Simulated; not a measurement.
# Quasiparticle gap of GeS (puckered)

Wanted: the gap of GeS (puckered) with a many-body correction, and the time that it takes.

Program: an electronic-structure code. Level of theory: PBE, then G0W0 on it, plane waves, PAW. Results are calculated unless marked as measured.

This is a report of a sequence of runs, with most program output left out.

## 1. Set-up

The cell holds 4 atoms: 2 Ge and 2 S. Its edges and angles: a = 4.300 Å, b = 3.640 Å, c = 32.600 Å, α = 90.0°, β = 90.0°, γ = 90.0°. Vacuum lies along c.

The start is a generated structure, not a measured one. In the band run's own cell and settings the largest force is 0.06 eV/Å. The default PAW set here is soft_2. Its files were made with PBE. The Coulomb interaction is cut off across the vacuum.

## 2. Relaxing the structure

The structure is relaxed first.

This step: DFT, PBE-D3(BJ), plane waves, PAW.

input.yaml reads:

```yaml
crystal:
  lattice:
    - [4.3, 0.0, 0.0]
    - [0.0, 3.64, 0.0]
    - [0.0, 0.0, 32.6]
  atoms:
    - { symbol: Ge, position: [0.128, 0.25, 0.4588907975] }
    - { symbol: Ge, position: [0.628, 0.75, 0.5411092025] }
    - { symbol: S, position: [0.498, 0.75, 0.4682046012] }
    - { symbol: S, position: [0.998, 0.25, 0.5317953988] }
  periodic: [true, true, false]
kpoints:
  mp_grid: { grid: [6, 6, 1] }
hamiltonian:
  xc: pbe
  dispersion: d3bj
scf:
  occupations: { method: fermi_dirac, width: 0.02 }
relax:
  f_tol: 0.01
  max_steps: 100
  cell: {}
```

The run is started by

```
$ dft run input.yaml --threads 3 --pin off --max-ram 92160MiB --backend cuda --events-out ev --progress --plain --runs-dir out --devices 1 --max-vram 13GiB
```

Wall time 13 s (1 × NVIDIA H100 80GB HBM3 (shared by 6 runs) with 3 threads of AMD EPYC 7R13 (Zen 3), shared host); peak memory 1.1 GiB; 16 s of CPU time.

Relaxation path:

```tsv
step	energy less that of the first step (eV)	largest force component (eV/Å)	volume (Å³)
1	0.0000	0.1784	510.26
2	-0.0099	0.0973	512.71
3	-0.0154	0.0453	518.15
4	-0.0161	0.0382	517.01
5	-0.0170	0.0148	513.99
6	-0.0175	0.0109	514.27
7	-0.0178	0.0009	514.54
8*	-0.0178	0.0009	514.54
```

Relaxation steps marked * repeat the geometry before them on a plane-wave basis chosen anew for their cell, so energy and pressure can jump there.

The run keeps the 4 symmetry operations that it works with, so distortions that break them were not tested.

```tsv
cell as run	before	after	change
a (Å)	4.300	4.278	-0.5 %
b (Å)	3.640	3.690	+1.4 %
```

The atoms that moved most (Å, along periodic axes as changes of fractional coordinates times the final cell, across vacuum about the mean position):

```tsv
atom	dx	dy	dz	length
Ge1	-0.032	0.000	0.065	0.072
Ge2	-0.032	0.000	-0.065	0.072
S3	0.032	0.000	-0.046	0.056
S4	0.032	0.000	0.046	0.056
```

Final coordinates:

```xyz
4
Lattice="4.2775 0.0000 0.0000 0.0000 3.6899 0.0000 0.0000 0.0000 32.6000" Properties=species:S:1:pos:R:3
Ge    0.5152    0.9225   15.0245
Ge    2.6539    2.7674   17.5755
S     2.1625    2.7674   15.2177
S     4.3013    0.9225   17.3823
```

The program's warnings for this run: band table not solved further.

## 3. The PBE band structure

Levels along a band path and on the mesh show where this functional puts the band edges.

This step: DFT, PBE, plane waves, PAW.

The cell differs from the one that the last finished run ended in (c 32.600 → 28.300 Å).

input.yaml reads:

```yaml
crystal:
  lattice:
    - [4.2775017456, 0.0, 0.0]
    - [0.0, 3.6898623799, 0.0]
    - [0.0, 0.0, 28.3]
  atoms:
    - { symbol: Ge, position: [0.1204438303, 0.25, 0.4549281133] }
    - { symbol: Ge, position: [0.6204438303, 0.75, 0.5450718867] }
    - { symbol: S, position: [0.5055561697, 0.75, 0.4617549208] }
    - { symbol: S, position: [1.0055561697, 0.25, 0.5382450792] }
  periodic: [true, true, false]
kpoints:
  mp_grid: { grid: [4, 6, 1] }
  band_path:
    path: [[0, 0, 0], [0.5, 0, 0], [0.5, 0.5, 0], [0, 0.5, 0], [0, 0, 0]]
    npoints: 10
hamiltonian:
  xc: pbe
scf:
  occupations: { method: fermi_dirac, width: 0.02 }
  n_extra_bands: 5
output:
  eigenvalues: true
  forces: true
  stress: true
  write_density: true
  write_potential: true
  elf: true
  volumetric_format: npy
```

Elapsed: 6 s, on 1 × NVIDIA H100 80GB HBM3 (shared by 6 runs) with 3 threads; peak memory 1.1 GiB; 8.7 s of CPU time.

Numbers from this step:

```yaml
filled_bands: 20
gap: 1.585 eV
valence_top_at: k = (0.400, 0.000, 0.000)
conduction_bottom_at: k = (0.000, 0.400, 0.000)
least_direct_gap: 1.818 eV
cell_height: 28.3 Å
thickness_between_outer_atoms: 2.551 Å
ionisation_potential_top_face: 4.873 eV
electron_affinity_top_face: 3.288 eV
```

Over mesh and path the gap is 1.585 eV, from k = (0.400, 0.000, 0.000) to k = (0.000, 0.400, 0.000). The least direct gap found is 1.818 eV, at k = Γ. On the 4×6×1 mesh alone the same run gives 1.818 eV, so that mesh misses an edge of PBE: 1.818 − 1.585 = +0.233 eV.

The electronic bands at the labelled points (eV, zero at the top of the highest nominally filled band):

```tsv
point	band 17	band 18	band 19	band 20	band 21	band 22	band 23	band 24
Γ	-3.11	-1.73	-1.67	-0.14	1.68	2.90	3.61	4.31
halfway	-2.67	-1.69	-0.79	-0.51	2.22	2.46	3.20	3.61
X	-2.09	-2.09	-0.39	-0.39	2.24	2.24	3.44	3.44
halfway	-2.60	-2.60	-1.09	-1.09	3.24	3.24	4.15	4.15
S	-3.73	-3.73	-1.43	-1.43	3.56	3.56	4.91	4.91
halfway	-2.92	-2.92	-1.28	-1.28	2.76	2.76	3.94	3.94
Y	-2.25	-2.25	-1.00	-1.00	1.88	1.88	2.64	2.64
halfway	-2.97	-2.01	-1.04	-0.52	2.19	2.23	3.39	3.69
Γ	-3.11	-1.73	-1.67	-0.14	1.68	2.90	3.61	4.31
```

Valence density in the ca plane at fractional y = 0.250, with atoms of Ge and S within 0.2 Å of it. It is the smooth field of the valence electrons, not physical close to the nuclei.

Ten steps, logarithmic in the rise over the least value, from '0' (0 e/Å³) to '9' (38 e/Å³), each cell a mean:
```
00000000000000000000122111222221000000000000
00000000000000000000000000122211000000000000
00000000000000000000000000011110000000000000
00000000000000000000000000000000000000000000
00000000000000000000000000000000000000000000
00000000000000000000000000000000000000000000
00000000000000000000001000000000000000000000
00000000000000000000122110001000000000000000
00000000000000000001267511112210000000000000
00000000000000000001389721222221000000000000
00000000000000000001256421221221000000000000
```
Columns run along c (16.0 Å, from fractional 0.18 to 0.74 of the cell), rows up along a (4.3 Å). Atoms in or near the plane, at fractional coordinates: Ge at (0.45, 0.12), S at (0.54, 0.01).

ELF in the ca plane at fractional y = 0.250, with atoms of Ge and S within 0.2 Å of it. It is the smooth field of the valence electrons, not physical close to the nuclei.

Ten even steps from '0' (0.00) to '9' (0.91), each cell a mean:
```
00000000000000025899765446873488631000000000
00000000000000001357765324788886310000000000
00000000000000000001121001467753100000000000
00000000000000000000000000123210000000000000
00000000000000000000000000000000000000000000
00000000000000000000011100000000000000000000
00000000000000000012222210011110000000000000
00000000000000001245433222357764100000000000
00000000000000014686410134789998520000000000
00000000000000136897400136986899741000000000
00000000000000137998621247950399842000000000
```
Columns run along c (16.0 Å, from fractional 0.18 to 0.74 of the cell), rows up along a (4.3 Å). Atoms in or near the plane, at fractional coordinates: Ge at (0.45, 0.12), S at (0.54, 0.01).

## 4. G0W0 on the 6×6×1 mesh

G0W0 replaces the xc potential by a self-energy built once from the orbitals of the start. Levels are corrected in the window of bands that the input names, at points of the mesh.

This step: G0W0 on PBE, plane waves, PAW.

input.yaml, the sections that differ from step 3:

```yaml
kpoints:
  mp_grid: { grid: [6, 6, 1] }
scf:
  occupations: { method: fixed }
  convergence: { dr2_threshold: 1.0e-10 }
gw:
  n_empty_bands: 865
  ecut_chi: 90.0
  qp_bands: [v2, c2]
  qp_kpoints: band_edges
  screening: { model: contour_deformation }
# crystal, hamiltonian: as in step 3
# output: removed
```

Run time: 79 s. Hardware: 1 × NVIDIA H100 80GB HBM3 (shared by 6 runs) with 3 threads; peak memory 4.9 GiB.

This step gave:

| Property | Result |
| --- | --- |
| bands summed | 885 |
| plane waves in the screening matrix | 885 |
| q-points in the mesh | 36 |
| G0W0 gap over the corrected points | 2.678 eV |
| k of the valence top | 0.3333, 0, 0 |
| k of the conduction bottom | 0, 0, 0 |
| starting gap on the mesh | 1.752 eV |
| Z at the valence top | 0.7339 |
| Z at the conduction bottom | 0.7680 |
| least direct G0W0 gap over the corrected points | 2.826 eV |

Over 11 of 16 irreducible mesh points the G0W0 gap is 2.678 eV, from k = (0.333, 0.000, 0.000) to k = Γ. The PBE gap of this run on the mesh is 1.752 eV. The two states that bound the G0W0 gap lie that far apart at the start, so the correction of the gap is 2.678 − 1.752 = +0.926 eV. The start of this run differs from the step before in mesh (4×6×1 and 6×6×1).

Labels follow the order of the start: v1 is the top filled band, c1 the lowest empty one; levels that stay degenerate share a row, the window can cut a multiplet, doubted levels are not marked in this list, bands outside the window were not corrected, and the list may be a part of the corrected levels. Levels before and after the correction, in eV, zero at the valence-band top of each column:

```tsv
	conduction bottom	valence top
Kohn-Sham	1.75	0.00
G0W0	2.68	0.00
```

```tsv
	level	occupation	energy (eV)
Kohn-Sham	Γ v2	2	-1.600
Kohn-Sham	Γ v1	2	-0.066
Kohn-Sham	Γ c1	0	1.752
Kohn-Sham	Γ c2	0	2.974
Kohn-Sham	(0.333 0 0) v2	2	-0.911
Kohn-Sham	(0.333 0 0) v1	2	0.000
Kohn-Sham	(0.333 0 0) c1	0	2.068
Kohn-Sham	(0.333 0 0) c2	0	2.624
G0W0	Γ v2	2	-1.694
G0W0	Γ v1	2	-0.148
G0W0	Γ c1	0	2.678
G0W0	Γ c2	0	3.958
G0W0	(0.333 0 0) v2	2	-1.041
G0W0	(0.333 0 0) v1	2	0.000
G0W0	(0.333 0 0) c1	0	3.065
G0W0	(0.333 0 0) c2	0	3.628
```

The parts of the quasiparticle energy for the two states that bound the G0W0 gap, in eV on the run's own scale (QP = start + Σx + Σc − Vxc, with Σc at the quasiparticle energy):

```tsv
edge	k	band	start	Σx	Σc	Vxc	Z	QP
valence top	(0.333, 0.000, 0.000)	20	−4.946	−17.072	1.028	−15.511	0.734	−5.479
conduction bottom	Γ	21	−3.195	−6.011	−3.105	−9.510	0.768	−2.801
```

## 5. Spin-orbit coupling

This run has two-component orbitals with spin-orbit coupling.

This step: DFT, PBE with spin-orbit coupling, plane waves, PAW.

input.yaml, the sections that differ from step 4:

```yaml
kpoints:
  mp_grid: { grid: [4, 6, 1] }
  band_path:
    path:
      - [0.0, 0.0, 0.0]
      - [0.5, 0.0, 0.0]
      - [0.5, 0.5, 0.0]
      - [0.0, 0.5, 0.0]
      - [0.4, 0.0, 0.0]
      - [0.0, 0.4, 0.0]
    npoints: 1
scf:
  occupations: { method: fixed }
  n_extra_bands: 10
magnetization:
  noncollinear: true
  spin_orbit: true
output:
  eigenvalues: true
  forces: true
  stress: true
# crystal, hamiltonian: as in step 4
# gw: removed
```

It took 11 s on 1 × NVIDIA H100 80GB HBM3 (shared by 6 runs) with 3 threads; peak memory 1.1 GiB; 19 s of CPU time.

This step gave:

* gap: 1.552 eV
* valence top at: k = (0.400, 0.000, 0.000)
* conduction bottom at: k = (0.000, 0.400, 0.000)
* least direct gap: 1.814 eV
* cell height: 28.3 Å
* thickness between outer atoms: 2.551 Å
* ionisation potential (top face): 4.873 eV
* electron affinity (top face): 3.321 eV

Over mesh and listed points the gap is 1.552 eV, from k = (0.400, 0.000, 0.000) to k = (0.000, 0.400, 0.000). The least direct gap found is 1.814 eV, at k = Γ. On the 4×6×1 mesh alone the same run gives 1.814 eV, so that mesh misses an edge of PBE+SOC: 1.814 − 1.552 = +0.262 eV. PBE+SOC against PBE: 1.552 − 1.585 = −0.033 eV, with the same mesh, set of files (read in its fully relativistic form for the spin-orbit run) and cutoff, and both edges at the same k points. The spin-orbit run sees mesh and listed points alone, so its gap is an upper bound: the coupling can move an edge off these points, the more so as this crystal has no centre of inversion, and the change over the zone, its sign included where it is small, is not known.

## 6. Side by side

Each gap is the least one over the points named; times are wall times on shared hosts, not benchmarks. A G0W0 time includes the run's own self-consistent start. Runs with listed points see these and the mesh alone, so an edge that moves elsewhere is missed. Rows marked * are further runs, not shown as steps, whose inputs differ from the G0W0 step on the same start in the columns given; solver thresholds can differ too.

```tsv
level	mesh	files, cutoff	bands summed, screening	points	gap (eV)	valence top	conduction bottom	least direct gap (eV)	time
PBE	4×6×1	soft_2 PAW, 420 eV	-	mesh and path	1.585	(0.400, 0.000, 0.000)	(0.000, 0.400, 0.000)	1.818	6 s
PBE+SOC	4×6×1	soft_2 PAW, 420 eV	-	mesh and listed points	1.552	(0.400, 0.000, 0.000)	(0.000, 0.400, 0.000)	1.814	11 s
G0W0@PBE*	6×6×1	soft_2 PAW, 420 eV	378, 50 eV	11 of 16 irreducible mesh points	2.515	(0.333, 0.000, 0.000)	Γ	2.673	42 s
G0W0@PBE	6×6×1	soft_2 PAW, 420 eV	885, 90 eV	11 of 16 irreducible mesh points	2.678	(0.333, 0.000, 0.000)	Γ	2.826	79 s
```

## 7. Results

* PBE gap over mesh and path: 1.585 eV, from k = (0.400, 0.000, 0.000) to k = (0.000, 0.400, 0.000)
* G0W0@PBE gap over 11 of 16 irreducible mesh points: 2.678 eV, from k = (0.333, 0.000, 0.000) to k = Γ
* PBE+SOC gap over mesh and listed points: 1.552 eV
* GW settings: 6×6×1 mesh, 865 empty bands, screening to 90 eV
* known limits: finite bands, screening cutoff and k mesh; no spin-orbit coupling in G0W0

In words: Over 11 of 16 irreducible mesh points the G0W0 gap is 2.678 eV, from k = (0.333, 0.000, 0.000) to k = Γ. The PBE gap of this run on the mesh is 1.752 eV. The two states that bound the G0W0 gap lie that far apart at the start, so the correction of the gap is 2.678 − 1.752 = +0.926 eV. The valence state moves by −5.479 − (−4.946) = −0.533 eV and the conduction state by −2.801 − (−3.195) = +0.394 eV, on the run's own scale; with 378 bands the edge states move by −0.225 and +0.538 eV, so the split between the edges depends on the bands and cutoff. Over mesh and path, PBE puts the valence top at k = (0.400, 0.000, 0.000) and conduction bottom at k = (0.000, 0.400, 0.000), where no G0W0 correction was computed. The G0W0 gap over the whole zone is therefore not known from this run; at its settings it can only be equal to or under the 2.678 eV found, and no correction is carried over from another point. For the start itself the gap is 1.585 eV over mesh and path and 1.752 eV on the mesh of the G0W0 run, in runs that differ in mesh (4×6×1 and 6×6×1). From 378 bands and 50 eV to 885 bands and 90 eV the gap moves by 2.678 − 2.515 = +0.163 eV; bands and screening cutoff rise together, so their parts are not told apart. Two runs can't test a law of convergence, so the limit is not known. PBE+SOC against PBE: 1.552 − 1.585 = −0.033 eV, with the same mesh, set of files (read in its fully relativistic form for the spin-orbit run) and cutoff, and both edges at the same k points. The spin-orbit run sees mesh and listed points alone, so its gap is an upper bound: the coupling can move an edge off these points, the more so as this crystal has no centre of inversion, and the change over the zone, its sign included where it is small, is not known. What spin-orbit coupling does to the G0W0 levels was not computed, so no sum with the G0W0 gap is formed. The G0W0 runs are scalar-relativistic. No pair of G0W0 runs that differ in the mesh alone is shown (6×6×1 is a supercell whose nearest images lie 22 Å apart), so the error from the mesh is not known here. G0W0 is shown with one set of atomic data (soft_2 PAW), so the error from the files is not known here.

[Paths, hosts, dates, memory and timing lines, banners, echoed tables and standing remarks are left out of the program output.]

[Logs are printed without paths, hosts, clocks, repeated set-up lines and the standing remarks that a program may print on its own settings, such as how far it seeks lower states.]

[Runs of the session that timed out or met a known fault of the program may be left out.]

[Cells called generated may have been cut or substituted from an entry of the Crystallography Open Database or the Materials Project.]

[Hosts, paths, dates, database ids (printed as entryN), source tags and the programs' standing remarks are cut or masked in the printed files.]
